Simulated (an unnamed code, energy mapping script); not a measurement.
# CrTe in the zinc-blende structure: J from the energies of magnetic orders, part 3 of 3

Wanted: the magnetic order of CrTe in the zinc-blende structure, its couplings and an estimate of its ordering temperature, by PBE+U with a computed U.

PBE with U on Cr d by linear response, ortho-atomic projectors; plane waves, U on orthogonalised atomic orbitals unless named otherwise, collinear spin, no spin–orbit coupling.

So far. Step 9 (Run 6 (uncompensated ++−; cell C, 6 atoms)): The run ends ferrimagnetic, 142.11 meV a magnetic atom above the parallel order of its cell (energies taken at zero occupation width, not the printed F). Step 10 (Parallel start in cell D (6 atoms)): The run ends ferromagnetic. For each magnetic atom its energy differs from the parallel run of the first cell by 0.39 meV, an error that one common reference would have brought in.

### 11. Uncompensated ++− start in cell D (6 atoms)

Level of this step: PBE with U = 4.5 eV on Cr d, ortho-atomic projectors (unnamed code).

This order reverses 6.67 of the 12 neighbours at 4.51 Å, 2.67 of the 6 neighbours at 6.37 Å and 8 of the 24 neighbours at 7.81 Å, counted for an average magnetic atom.

input.yaml reads:

```yaml
crystal:
  lattice:
    - [0.0, -3.18706341, -3.18706341]
    - [-6.37412682, 0.0, 0.0]
    - [3.18706341, 6.37412682, -3.18706341]
  atoms:
    - { symbol: Cr, position: [0.666666667, 0.666666667, 0.333333333], spin: 3.0 }
    - { symbol: Cr, position: [0.333333333, 0.333333333, 0.666666667], spin: 3.0 }
    - { symbol: Cr, position: [0.0, 0.0, 0.0], spin: -3.0 }
    - { symbol: Te, position: [0.166666667, 0.416666667, 0.333333333] }
    - { symbol: Te, position: [0.833333333, 0.083333333, 0.666666667] }
    - { symbol: Te, position: [0.5, 0.75, 0.0] }
magnetization:
  spin_polarized: true
kpoints:
  mp_grid: { grid: [9, 9, 9] }
hamiltonian:
  xc: pbe
  hubbard:
    sites:
      - { species: Cr, l: d, u_eff: 4.5 }
      - { site: 0, l: d, u_eff: 4.5, starting_ns: [{ spin: up, occupation_matrix: cr1_major }, { spin: down, occupation_matrix: cr1_minor }] }
      - { site: 1, l: d, u_eff: 4.5, starting_ns: [{ spin: up, occupation_matrix: cr1_major }, { spin: down, occupation_matrix: cr1_minor }] }
      - { site: 2, l: d, u_eff: 4.5, starting_ns: [{ spin: up, occupation_matrix: cr1_minor }, { spin: down, occupation_matrix: cr1_major }] }
    projectors: ortho-atomic
    occupation_matrices:
      cr1_major:
        matrix:
          - [0.977, 0.0, 0.0, 0.0, 0.0]
          - [0.0, 0.908, 0.0, 0.0, 0.0]
          - [0.0, 0.0, 0.908, 0.0, 0.0]
          - [0.0, 0.0, 0.0, 0.977, 0.0]
          - [0.0, 0.0, 0.0, 0.0, 0.908]
      cr1_minor:
        matrix:
          - [0.02, 0.0, 0.0, 0.0, 0.0]
          - [0.0, 0.05, 0.0, 0.0, 0.0]
          - [0.0, 0.0, 0.05, 0.0, 0.0]
          - [0.0, 0.0, 0.0, 0.02, 0.0]
          - [0.0, 0.0, 0.0, 0.0, 0.05]
scf:
  occupations: { method: fermi_dirac, width: 0.05 }
output:
  eigenvalues: true
```

Launch:

```console
> dft run input.yaml --threads 4 --pin off --max-ram 8192MiB --backend cpu --events-out ev --progress --plain --runs-dir out
```

Numbers of over 12 decimals in the logs are rounded to 6 here.

The program printed:

```text
[...]
Crystal: 6 atoms, lattice volume = 194.233 Å³
Basis set: ecut = 420 eV, 3795 PW (Γ)
Bands: 60, of which v1, the nominal top of the filled ones, is band 45 counted from 1 (44 counted from 0)
Symmetry: 4 space group operations
[...]
k-points: 125 of 729 (time reversal used)
[...]
Starting moments: Σ|m| = 9 μB on 3 of 6 sites
[...]
k-point 0 ↑: bands = [... 41 lower, 4.3047, 4.6965, 5.1058, 5.4647, 6.0675, 7.2673, 7.3413, 7.4685, ... 11 higher]
  k-point 1 ↑: bands = [... 41 lower, 4.3930, 4.7879, 5.1325, 5.3850, 6.1503, 7.1543, 7.2181, 7.4600, ... 11 higher]
  k-point 2 ↑: bands = [... 41 lower, 4.4646, 5.0172, 5.2214, 5.2300, 6.3140, 6.7826, 7.0756, 7.4365, ... 11 higher]
  k-point 124 ↓: bands = [... 41 lower, 5.5684, 5.9933, 6.0783, 9.8499, 10.4783, 10.5738, 10.9782, 11.0889, ... 11 higher]
Occupation matrices written to <dir>
[key lines of the parts left out:]
SCF converged after 18 iterations
Magnetization: 3.4644 μB (46.7322 up, 43.2678 down)
Free energy (F): -31067.131034 eV
Fermi energy:    6.262912 eV
```

Elapsed: 2.4 min, on 4 threads of Intel Xeon at 2.70GHz, shared host; peak memory 2.4 GiB; 8.7 min of CPU time.

The run ends ferrimagnetic, 257.92 meV a magnetic atom above the parallel order of its cell (energies taken at zero occupation width, not the printed F).

### 12. The fit

Each energy difference is a sum of couplings weighted by the pairs that the order reverses. A few near shells are fitted to the differences by least squares. Energies are those extrapolated to zero occupation width, not the free energies F.

The orders that converged (zero: parallel moments in the same cell):

| order | atoms | energy (meV a magnetic atom) | moments (μB) | moments kept as typed | opposed neighbours at 4.51, 6.37, 7.81 Å |
| --- | --- | --- | --- | --- | --- |
| parallel in cell A | 4 | 0.00 | 3.99 | yes | 0, 0, 0 |
| compensated +− in cell A | 4 | 224.32 | 3.99 | yes | 6, 6, 12 |
| parallel in cell B | 4 | 0.00 | 3.99 | yes | 0, 0, 0 |
| compensated +− in cell B | 4 | 295.55 | 3.99 | yes | 8, 0, 16 |
| parallel in cell C | 6 | 0.00 | 3.99 | yes | 0, 0, 0 |
| uncompensated ++− in cell C | 6 | 142.11 | 3.98 to 4.00 | yes | 4, 4, 12 |
| parallel in cell D | 6 | 0.00 | 3.99 | yes | 0, 0, 0 |
| uncompensated ++− in cell D | 6 | 257.92 | 3.96 to 4.05 | yes | 6.67, 2.67, 8 |

The Heisenberg fit (each pair counts twice, positive J is ferromagnetic):

| pair | distance (Å) | neighbours | J (meV) |
| --- | --- | --- | --- |
| Cr–Cr | 4.51 | 12 | 20.4 |
| Cr–Cr | 6.37 | 6 | 0.230 |
| Cr–Cr | 7.81 | 24 | -0.960 |

Adding the shell at 9.01 Å gives 20, 0.22, -0.95 and 0.022 meV and a mean-field temperature of 1727 K, an exact solve that tests nothing.

The script's first fit left out a shell that the energies need; these couplings, and the temperatures drawn from them, were computed anew from the same energies.

In mean field these couplings order at 1726 K, at q = 0 (the pattern repeats with the chemical cell).

### 13. Finite temperature

Mean field ignores fluctuations and overstates the ordering temperature, so the model is also sampled. The heat capacity peaks where order sets in.

Classical unit spins with these couplings on 8×8×4 copies of a cell that holds the lowest order (512 spins), heat-bath sweeps, cooled from random directions, 300 sweeps to settle and 900 measured at each temperature.

| T (K) | order along the lowest pattern | net moment | heat capacity (k_B a spin) |
| --- | --- | --- | --- |
| 207 | 0.95 | 0.95 | 1.14 |
| 385 | 0.90 | 0.90 | 1.10 |
| 563 | 0.84 | 0.84 | 1.31 |
| 741 | 0.78 | 0.78 | 1.30 |
| 919 | 0.70 | 0.70 | 1.33 |
| 1097 | 0.60 | 0.60 | 1.71 |
| 1186 | 0.53 | 0.53 | 2.08 |
| 1364 | 0.30 | 0.30 | 1.78 |
| 1542 | 0.15 | 0.15 | 0.57 |
| 1720 | 0.11 | 0.11 | 0.38 |
| 1898 | 0.09 | 0.09 | 0.26 |

The smoothed heat capacity peaks at 1211 K.

### 14. Against another level

The first set of orders, under PBE+U (3.5 eV), took 34 min of CPU time summed over its finished orders (seed run apart), these 30 min, beside 55 min for the response run.

| quantity | this set | first set |
| --- | --- | --- |
| J at 4.51 Å, meV | 20.4 | 20.6 |
| J at 6.37 Å, meV | 0.230 | 0.152 |
| J at 7.81 Å, meV | -0.960 | -0.979 |
| ordering temperature, mean field, K | 1726 | 1734 |
| heat-capacity peak, Monte Carlo, K | 1211 | 1254 |

The leading coupling stays at 20.4 meV, as the two sets treat the shell nearly alike.

### 15. Outcome

* lowest order tried: parallel
* largest fitted value, Cr–Cr at 4.51 Å: 20.4 meV
* ordering temperature, mean field: 1726 K
* heat-capacity peak, Monte Carlo: 1211 K

What this shows: Of the orders tried, CrTe in the zinc-blende structure prefers parallel moments under PBE+U (4.5 eV, computed), and the heat capacity of the fitted model peaks near 1211 K (Monte Carlo, classical spins). The coupling at 4.51 Å is 0.99 times that of the first set, at 2.5 times the CPU time. The largest fitted coupling is the Cr–Cr pair at 4.51 Å, ferromagnetic at 20 meV, across a ligand at about 109°. The orders also reverse pairs at 9.01 Å, which are not fitted, so the fitted values hold their part too. With 4 differences for 3 couplings the fit misses by 0.15 meV at most, a small part of the spread. In the fitted orders moments change by up to 1.6 % against the parallel run of the same cell, so their size stays put. Every order is gapless on its mesh at this level. In a metal exchange reaches farther, and a short model of fixed moments is less apt. Monte Carlo puts the peak at 0.70 of the mean-field temperature, since mean field leaves out fluctuations. In tests on simple cubic and body-centred models such peaks lay 5 to 6 % under the bulk value. The parallel order holds 4 μB a magnetic atom, spin 2; the common factor (S+1)/S would raise the classical 1211 K to 1816 K, a correction that often overshoots. The cell was built from a prototype and relaxed; a distortion that needs a larger cell, or another structure that the compound may prefer, is not captured.

[Logs and program files are shortened in this print: banners, set-up blocks, solver, clock and traceback lines can be left out without a mark of their own.]

[Logs are printed without paths, hosts, clocks, repeated set-up lines and the standing remarks that a program may print on its own settings, such as how far it seeks lower states.]

[Hosts, paths, dates, database ids (printed as entryN), source tags and the programs' standing remarks are cut or masked in the printed files.]

[Where a cell is said to come from a database of computed structures, the database is the Materials Project.]
